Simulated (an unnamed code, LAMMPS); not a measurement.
# Glassy 65SiO2-29K2O-6TiO2 (mol %) (93 atoms): cost and accuracy of settings, part 3 of 3

Aim: see how far forces, energy, pressure and gap of glassy 65SiO2-29K2O-6TiO2 (mol %) (93 atoms) move when the settings change, and what each change costs. A setting counts as converged where the r.m.s. difference of forces stays under 1 % of the r.m.s. force.

unnamed code; Kohn-Sham DFT, PBE, PAW (set soft_2), plane waves.

The cell: 20 Si, 18 K, 2 Ti and 53 O. The quench rate of 50 K/ps far exceeds what a furnace or splat quench reaches. The starting topology of bonds comes from the classical model. Only the Γ point is sampled, in a cell whose shortest periodic width is 11 Å.

So far. Step 9 (Cutoff 600 eV): Forces differ from the reference by 0.46 meV/Å r.m.s., 0.036 % of their size, well within a tolerance of 1 %; the energy by -3.3 meV/atom. It took 31 s and 11 cycles; the reference's time can't be set against it, since the two runs asked for unlike analyses. Step 10 (With scf.algorithm = "direct_min"): Forces differ from the reference by 0.012 meV/Å r.m.s., 9.0e-4 % of their size, well within a tolerance of 1 %.

## Step 12: The reference in detail

The comparisons rest on this run, so its electronic structure is set out here.

Neighbours are counted within 2.16 Å (O-Si), 3.33 Å (O-K), 2.64 Å (O-Ti).

Length of the force by element and coordination:

| element | coordination | atoms | mean length of the force (eV/Å) | spread | least | most |
| --- | --- | --- | --- | --- | --- | --- |
| K | all | 18 | 0.640 | 0.309 | 0.217 | 1.41 |
| K | 3 | 1 | 0.238 | 0 | 0.238 | 0.238 |
| K | 4 | 1 | 0.604 | 0 | 0.604 | 0.604 |
| K | 5 | 9 | 0.668 | 0.231 | 0.310 | 1.04 |
| K | 6 | 4 | 0.553 | 0.323 | 0.217 | 1.04 |
| K | 7 | 2 | 0.968 | 0.441 | 0.527 | 1.41 |
| K | 9 | 1 | 0.520 | 0 | 0.520 | 0.520 |
| O | all | 53 | 2.05 | 1.19 | 0.432 | 5.97 |
| O | 2 | 7 | 1.97 | 1.10 | 0.955 | 4.46 |
| O | 3 | 20 | 2.01 | 1.14 | 0.432 | 5.53 |
| O | 4 | 18 | 2.12 | 1.38 | 0.486 | 5.97 |
| O | 5 | 5 | 1.74 | 0.932 | 0.680 | 3.41 |
| O | 6 | 3 | 2.67 | 0.391 | 2.12 | 2.95 |
| Si | all | 20 | 2.54 | 0.958 | 0.994 | 4.35 |
| Ti | all | 2 | 1.73 | 0.734 | 0.994 | 2.46 |

Löwdin charges by element and coordination (they lack the spilled electrons, 0.065 e an atom on average):

| element | coordination | atoms | mean charge (e) | spread | least | most |
| --- | --- | --- | --- | --- | --- | --- |
| K | all | 18 | 0.864 | 0.0099 | 0.843 | 0.880 |
| K | 3 | 1 | 0.880 | 0 | 0.880 | 0.880 |
| K | 4 | 1 | 0.877 | 0 | 0.877 | 0.877 |
| K | 5 | 9 | 0.860 | 0.0073 | 0.849 | 0.870 |
| K | 6 | 4 | 0.866 | 0.013 | 0.843 | 0.874 |
| K | 7 | 2 | 0.865 | 0.0059 | 0.859 | 0.871 |
| K | 9 | 1 | 0.864 | 0 | 0.864 | 0.864 |
| O | all | 53 | -0.868 | 0.0911 | -1.04 | -0.702 |
| O | 2 | 7 | -0.821 | 0.0349 | -0.905 | -0.796 |
| O | 3 | 20 | -0.829 | 0.0577 | -1.01 | -0.767 |
| O | 4 | 18 | -0.886 | 0.0926 | -1.00 | -0.702 |
| O | 5 | 5 | -0.930 | 0.117 | -1.04 | -0.725 |
| O | 6 | 3 | -1.02 | 0.0141 | -1.03 | -1.00 |
| Si | all | 20 | 1.68 | 0.059 | 1.60 | 1.79 |
| Ti | all | 2 | 1.39 | 0.0115 | 1.38 | 1.40 |

States in the cell by windows of 1 eV, zero at the Fermi level; the larger projections on atomic orbitals stand beside the total:

| from (eV) | to (eV) | total | O p | Si p | Ti d | K p |
| --- | --- | --- | --- | --- | --- | --- |
| -14 | -13 | 55.7 | 0.5 | 0.1 | 0.0 | 54.6 |
| -13 | -12 | 4.2 | 0.1 | 0.0 | 0.0 | 4.1 |
| -12 | -11 | 6.5 | 4.4 | 0.3 | 0.0 | 0.0 |
| -11 | -10 | 7.2 | 4.9 | 0.5 | 0.0 | 0.0 |
| -10 | -9 | 11.9 | 8.4 | 1.4 | 0.0 | 0.0 |
| -9 | -8 | 18.5 | 13.8 | 3.0 | 0.1 | 0.0 |
| -8 | -7 | 16.8 | 12.8 | 2.7 | 0.4 | 0.0 |
| -7 | -6 | 20.8 | 16.3 | 2.3 | 0.7 | 0.1 |
| -6 | -5 | 49.6 | 41.8 | 3.0 | 1.1 | 0.2 |
| -5 | -4 | 55.9 | 49.2 | 2.2 | 1.1 | 0.2 |
| -4 | -3 | 55.5 | 51.1 | 1.5 | 0.5 | 0.2 |
| -3 | -2 | 51.0 | 47.8 | 1.0 | 0.2 | 0.2 |
| -2 | -1 | 18.0 | 17.0 | 0.3 | 0.1 | 0.1 |
| -1 | 0 | 6.3 | 5.9 | 0.2 | 0.0 | 0.0 |
| 0 | 1 | 3.4 | 0.5 | 0.1 | 2.7 | 0.0 |
| 1 | 2 | 8.9 | 1.1 | 0.2 | 5.2 | 0.0 |
| 2 | 3 | 10.0 | 1.2 | 0.2 | 4.0 | 0.0 |
| 3 | 4 | 16.1 | 1.4 | 1.0 | 2.5 | 0.1 |
| 4 | 5 | 26.9 | 1.3 | 2.7 | 0.2 | 0.1 |

Between -26 and -14 eV lie 154 more states.

The stored curve holds about 532 of the 584 electrons; the rest, give or take the few that broadening carries across the Fermi level, lie in deeper levels below its range.

The levels nearest the highest filled one (over half full), pooled over k-points and spins:

| level less the highest filled one (eV) | occupation |
| --- | --- |
| -0.568 | 2 |
| -0.471 | 2 |
| -0.350 | 2 |
| -0.161 | 2 |
| -0.0198 | 2 |
| 0 | 2 |
| 1.46 | 0 |
| 1.71 | 0 |
| 1.83 | 0 |
| 2.24 | 0 |
| 2.29 | 0 |
| 2.51 | 0 |

ELF in the ac plane at fractional y = 0.693, with atoms of Si and K and Ti and O within 0.2 Å of it. It is the smooth field of the valence electrons, not physical close to the nuclei.

Ten even steps from '_' (0.00) to '@' (0.87), each cell a mean:
```
..______________::--==::..::::==--::______________--%%@@**##@@##
..::++**++::____::====--..==%%@@%%%%==____::--::..::##@@**##@@**
::++%%@@%%++..__..::::..::##@@****@@**..::**####==..::##%%@@##--
::**%%@@%%++..__________::##@@####@@**::++%%@@@@%%--__::==--....
::--++****--____________..++##%%@@%%--..**@@@@@@@@++__..::------
++::......________________..::----......::**####**::____--++**##
++::____________..::::..______..::::......::::::..______::==++**
--::________::==**####++::____..--====::..________________..----
..__________==##@@@@@@%%==____..--==--..______________________..
____________--##@@@@@@##--______..::..____________......________
____________..--**##**--..____________________....--==--..______
..______________..::..______________________....--====--::::--::
==__________________________________________..::........==**####
**..______________________________________..--==--::..--##%%@@%%
==..____________..____________..::::____::**%%%%@@##::--**%%%%##
..__________--**####==..____..::::::____==%%%%**%%%%==..::====::
__________::%%@@@@@@@@++______......::::::##%%**%%%%++____......
++..______==@@@@%%@@@@##..______..++****++--##%%@@##::__--##%%%%
@@++______--%%@@@@@@@@++____..__::**--::**::..----::__::%%@@@@@@
@@++________--##%%%%++..__--**++--==++**==......______--%%@@@@@@
**::__::--..____....____::##@@@@%%++::....==**++--..__..++%%@@@@
..__--##%%**::________..--##%%%%%%%%--..--**####==..______..::::
__..++##%%**::______..::--**@@@@%%##::__::==++==::__..--==--::..
____..--==::____....::....::==++==::______......__..++%%@@@@%%++
```
Columns run along a (11.3 Å), rows up along c (11.3 Å). Atoms in or near the plane, at fractional coordinates: Si at (0.41, 0.98), Si at (0.81, 0.45), Si at (0.59, 0.76), K at (0.26, 0.26), Ti at (0.59, 0.23), O at (0.89, 0.95), O at (0.49, 0.87), O at (0.73, 0.32).

Electrostatic potential energy in the ac plane at fractional y = 0.693, with atoms of Si and K and Ti and O within 0.2 Å of it. With pseudopotentials it is smooth inside the atoms' cores, unlike the true potential.

Values in eV, 13 rows by 16 columns, each cell a mean:
```
  7   7   7   8   7 -11 -37 -23   2   9   9   7   7  -8 -36  -3
 -6  -1   6   8   8   6   1 -29 -27   4   6   1   9   6 -14 -26
 -9   6   8   8   8   9   9   1 -18 -33 -15  -9   8   8 -12 -33
  9  10   9   8   8   9   9   6 -13 -33 -13   8  12  11   9   6
 12  11   9   5 -13  -2   9   9   7   5   7  10  12  12  12  12
 12  11  10   6  -6   2   9  10  10  10  10  10   8   8  11  12
 11  11  11   9   8   9  10  10  10  10  10   4 -23 -25   3  10
 10  10  10   9   8   9  10  10  10  10  10   1 -28 -30  -2   6
  9   9   8   0  -8   3   8   9   6   2   2 -31 -17   4   7   8
  1   7   5 -21 -39 -11   7   6 -14 -31 -16  -8   2   7  -3 -12
 -8   4   4  -3 -11   2   8   5 -12 -29 -15   6   9   6 -16 -34
  2   1   1   4   6   6   5 -22 -10   4   6   8   9   8   3  -1
  6   2   1   6   7  -6 -27 -17   4   9   9   8   8   7   2   8
```
Columns run along a (11.3 Å; values clipped at the 3rd and 97th percentile), rows up along c (11.3 Å). Atoms in or near the plane, at fractional coordinates: Si at (0.41, 0.98), Si at (0.81, 0.45), Si at (0.59, 0.76), K at (0.26, 0.26), Ti at (0.59, 0.23), O at (0.89, 0.95), O at (0.49, 0.87), O at (0.73, 0.32).

Mean Löwdin charges: K +0.86, O -0.87, Si +1.68, Ti +1.39 e (they miss 1.0 % of the electrons, so they add up to more than the cell's charge). The largest share in the top eV of filled states is O p (96 % of the projected weight), and in the lowest eV of empty states Ti d (68 % of the projected weight).

## Step 13: Distances and neighbours

These statistics describe the geometry on which the runs were made.

Density 2.52 g/cm³, 15.64 Å³ an atom.

g(r), total and by pair (bins of 0.2 Å):

| r (Å) | total | O-O | O-Si | O-K | O-Ti | Si-Si | Si-K |
| --- | --- | --- | --- | --- | --- | --- | --- |
| 1.40 | 0.06 | 0.00 | 0.25 | 0.00 | 0.00 | 0.00 | 0.00 |
| 1.60 | 3.71 | 0.00 | 15.15 | 0.00 | 0.00 | 0.00 | 0.00 |
| 1.80 | 0.51 | 0.00 | 1.43 | 0.00 | 6.48 | 0.00 | 0.00 |
| 2.00 | 0.20 | 0.00 | 0.00 | 0.00 | 8.28 | 0.00 | 0.00 |
| 2.20 | 0.00 | 0.00 | 0.00 | 0.00 | 0.00 | 0.00 | 0.00 |
| 2.40 | 0.24 | 0.48 | 0.00 | 0.40 | 0.00 | 0.00 | 0.00 |
| 2.60 | 2.19 | 5.58 | 0.00 | 1.70 | 0.00 | 0.00 | 0.00 |
| 2.80 | 1.37 | 1.84 | 0.07 | 3.03 | 0.00 | 0.35 | 0.00 |
| 3.00 | 0.69 | 0.50 | 0.19 | 1.43 | 0.00 | 2.25 | 0.36 |
| 3.20 | 0.87 | 0.40 | 0.37 | 0.90 | 0.00 | 5.71 | 1.24 |
| 3.40 | 0.73 | 0.43 | 0.32 | 0.84 | 0.48 | 0.00 | 2.10 |
| 3.60 | 1.04 | 0.82 | 1.18 | 0.80 | 0.40 | 0.00 | 2.50 |
| 3.80 | 1.17 | 0.75 | 2.20 | 0.68 | 0.38 | 0.00 | 2.10 |
| 4.00 | 1.19 | 0.70 | 1.87 | 0.68 | 2.38 | 0.71 | 2.02 |
| 4.20 | 1.14 | 0.72 | 1.95 | 0.93 | 1.22 | 1.16 | 1.11 |
| 4.40 | 0.99 | 0.85 | 1.05 | 0.97 | 3.62 | 0.89 | 0.58 |
| 4.60 | 0.89 | 1.14 | 0.60 | 0.94 | 1.04 | 1.48 | 0.47 |
| 4.80 | 1.04 | 1.43 | 0.67 | 1.23 | 0.94 | 1.12 | 0.34 |
| 5.00 | 1.03 | 1.40 | 0.54 | 1.33 | 0.23 | 1.16 | 0.51 |
| 5.20 | 1.08 | 1.39 | 0.71 | 1.14 | 0.81 | 1.51 | 0.59 |
| 5.40 | 0.96 | 1.08 | 0.88 | 1.19 | 0.19 | 0.79 | 0.61 |
| 5.60 | 0.93 | 0.76 | 1.11 | 0.95 | 1.38 | 1.11 | 0.51 |

Bonds by pair of elements; cutoffs follow the first minimum of g(r), held within bounds set by covalent radii, and pairs that aren't listed don't count as bonded:

| pair A-B | cutoff (Å) | bonds | mean length (Å) | spread (Å) | shortest (Å) | B about A | A about B |
| --- | --- | --- | --- | --- | --- | --- | --- |
| O-Si | 2.16 | 80 | 1.61 | 0.06 | 1.49 | 1.51 | 4 |
| O-K | 3.33 | 99 | 2.85 | 0.208 | 2.43 | 1.87 | 5.5 |
| O-Ti | 2.64 | 10 | 1.93 | 0.086 | 1.80 | 0.189 | 5 |

How many atoms have how many bonded neighbours:

| element | mean | 2 | 3 | 4 | 5 | 6 | 7 | 9 |
| --- | --- | --- | --- | --- | --- | --- | --- | --- |
| K | 5.5 | 0 | 1 | 1 | 9 | 4 | 2 | 1 |
| O | 3.57 | 7 | 20 | 18 | 5 | 3 | 0 | 0 |
| Si | 4 | 0 | 0 | 20 | 0 | 0 | 0 | 0 |
| Ti | 5 | 0 | 0 | 0 | 2 | 0 | 0 | 0 |

Oxygen atoms by the number of network formers (Si, P, Ge, B, Al, As, Ga) bound to them:

| network formers bound to O | O atoms | per cent |
| --- | --- | --- |
| 0 | 1 | 1.9 |
| 1 | 24 | 45.3 |
| 2 | 28 | 52.8 |

Network units: each former by its oxygen neighbours and how many of them bridge to another former:

| former | O neighbours | bridging O | atoms |
| --- | --- | --- | --- |
| Si | 4 | 1 | 1 |
| Si | 4 | 2 | 7 |
| Si | 4 | 3 | 7 |
| Si | 4 | 4 | 5 |

Rings of the network by King's shortest-path rule, up to 12 atoms, one path for each pair of neighbours; H, halogens, alkali and alkaline-earth atoms are left out, and the last column divides by all other atoms, bonded or not:

| ring size (atoms) | rings | per network atom |
| --- | --- | --- |
| 8 | 6 | 0.08 |
| 10 | 5 | 0.067 |
| 12 | 6 | 0.08 |

For some of the pairs, g(r) has its first main peak near 2.6 Å (O-O), 1.6 Å (O-Si), 2.8 Å (O-K), 1.9 Å (O-Ti), 3.2 Å (Si-Si) and 3.5 Å (Si-K). Counting bonds as in the table, 50 % of K atoms have 5, 38 % of O atoms have 3, all Si atoms have 4 and all Ti atoms have 5 bonded neighbours. Counting bonds to Si alone, not to Ti, 53 % of the oxygens join two of these atoms and 45 % one; 2 % join none. Rings of 8 and 12 atoms are the most common (35 % each of those counted); sizes run from 8 to 12, where the search stops.

Local excerpt of 15 atoms (numbers count through the whole input) about K38, which has 7 bonded neighbours where the commonest count for K is 5; x, y, z are measured from there.

| atom | x | y | z | distance (Å) | bonds | Löwdin charge (e) | Fx | Fy | Fz (eV/Å) |
| --- | --- | --- | --- | --- | --- | --- | --- | --- | --- |
| K38 | 0.00 | 0.00 | 0.00 | 0.00 | 7 | 0.87 | -0.20 | -0.01 | -0.49 |
| O61 | -0.12 | 2.33 | -0.77 | 2.46 | 6 | -1.03 | 2.70 | -0.55 | -1.02 |
| O47 | -0.33 | 0.74 | 2.46 | 2.58 | 5 | -1.04 | 0.33 | -0.35 | -1.11 |
| O48 | 2.50 | 0.47 | -0.69 | 2.64 | 6 | -1.00 | -0.54 | 2.05 | 0.08 |
| K30 | -1.94 | -1.36 | 1.50 | 2.80 | 5 | 0.86 | -0.60 | -0.28 | 0.71 |
| K23 | 1.59 | -0.79 | 2.20 | 2.83 | 7 | 0.86 | 0.97 | -0.67 | 0.77 |
| O68 | -0.31 | -1.64 | -2.32 | 2.85 | 4 | -0.86 | 0.38 | 0.88 | 0.82 |
| K27 | 0.68 | 0.73 | -2.75 | 2.93 | 6 | 0.87 | -0.54 | -0.24 | -0.86 |
| O49 | -2.62 | -0.97 | -1.27 | 3.07 | 5 | -0.88 | -0.64 | -0.12 | 1.83 |
| O91 | 2.03 | -2.04 | -1.32 | 3.16 | 4 | -0.84 | -0.07 | -0.18 | 0.70 |
| O81 | -2.70 | 1.68 | -0.51 | 3.22 | 4 | -0.77 | -0.57 | -1.02 | -0.08 |
| Si1 | -1.55 | 2.80 | -0.41 | 3.23 | 4 | 1.60 | -1.59 | 2.14 | -1.44 |
| Si3 | 3.20 | -0.90 | -0.96 | 3.46 | 4 | 1.64 | -0.39 | -1.27 | 0.96 |
| K22 | 1.09 | 2.91 | 1.54 | 3.47 | 5 | 0.85 | -0.04 | -0.19 | 0.61 |
| Si18 | -1.88 | -1.27 | -2.68 | 3.51 | 4 | 1.64 | -0.19 | 2.73 | -1.69 |

The column of bonds counts only the pairs O-Si within 2.16 Å, O-K within 3.33 Å, O-Ti within 2.64 Å; other neighbours, such as metal atoms beside each other in a compound, aren't counted, and periodic images can show an atom twice.

## Step 14: Summary of results

| Item | Value |
| --- | --- |
| free energy per atom | -812.4843 eV/atom |
| pressure | 5.832 GPa |
| r.m.s. force component | 1.287 eV/Å |
| gap (highest filled to lowest empty level) | 1.456 eV |
| wall time of the 8 DFT runs | 6.4 min |

What this shows: Tightening the reference moves its forces by 0.036 % with a cutoff of 600 eV, within the tolerance. No finished run tests a denser k-mesh on its own, so convergence there is open. Of the other numerical variants, scf.algorithm = "direct_min" (9.0e-4 %) and support functions low (0.058 %) stay within 1 % of the reference. Among the changes of functional, dispersion, potentials or spin set against this reference, functional RPBE moves the forces most, by 64 meV/Å r.m.s. (5.0 %). At 93 atoms the run with support functions low takes roughly 7.5 times the time of plane waves (whose run also made extra analyses, so the like-for-like ratio is larger), in 12 SCF cycles against 11. Differences between support functions and plane waves include what basis error the plane-wave run still has.

The highest filled and lowest empty levels differ by 1.46 eV (at Γ alone); a semilocal functional tends to put such gaps too low. In a disordered cell it changes from sample to sample, and tail or defect levels can set it. Counting bonds as in the table, 50 % of K atoms have 5, 38 % of O atoms have 3, all Si atoms have 4 and all Ti atoms have 5 bonded neighbours.

Caveats: The force components of 1.3 eV/Å r.m.s. hold both thermal displacement and the mismatch between the potential that made the cell and DFT. The stress is far from hydrostatic: its diagonal is 5.8, 7.4, 4.3 GPa, compression counted positive. The pressure of 5.8 GPa is that of one thermal frame, in which the classical model's bond lengths enter as well as the volume, without the kinetic term.

Wall times in the study that this comes from, which may hold more runs than are used here (K18Ti2Si20O53, 93 atoms), on shared hosts:

| program | run | level | k-mesh | cutoff | hardware | runs | wall time |
| --- | --- | --- | --- | --- | --- | --- | --- |
| unnamed code | SCF and DOS | PBE | 1×1×1 | 420 eV | 4 threads of Arm Neoverse V2 | 2 | 22 to 84 s each |
| unnamed code | SCF and DOS | BLYP | 1×1×1 | 420 eV | 4 threads of Arm Neoverse V2 | 1 | 21 s |
| unnamed code | SCF and DOS | PBE, low-accuracy support functions | 1×1×1 | 420 eV | 4 threads of Arm Neoverse V2 | 1 | 2.7 min |
| unnamed code | SCF and DOS | PBE+D4 | 1×1×1 | 420 eV | 4 threads of Arm Neoverse V2 | 1 | 20 s |
| unnamed code | SCF and DOS | PBEsol | 1×1×1 | 420 eV | 4 threads of Arm Neoverse V2 | 1 | 22 s |
| unnamed code | SCF and DOS | RPBE | 1×1×1 | 420 eV | 4 threads of Arm Neoverse V2 | 1 | 21 s |
| unnamed code | SCF and DOS | PBE | 1×1×1 | 600 eV | 4 threads of Arm Neoverse V2 | 1 | 31 s |

[Logs are printed without paths, hosts, clocks, repeated set-up lines and the standing remarks that a program may print on its own settings, such as how far it seeks lower states.]

[Hosts, paths, dates, database ids (printed as entryN), source tags and the programs' standing remarks are cut or masked in the printed files.]
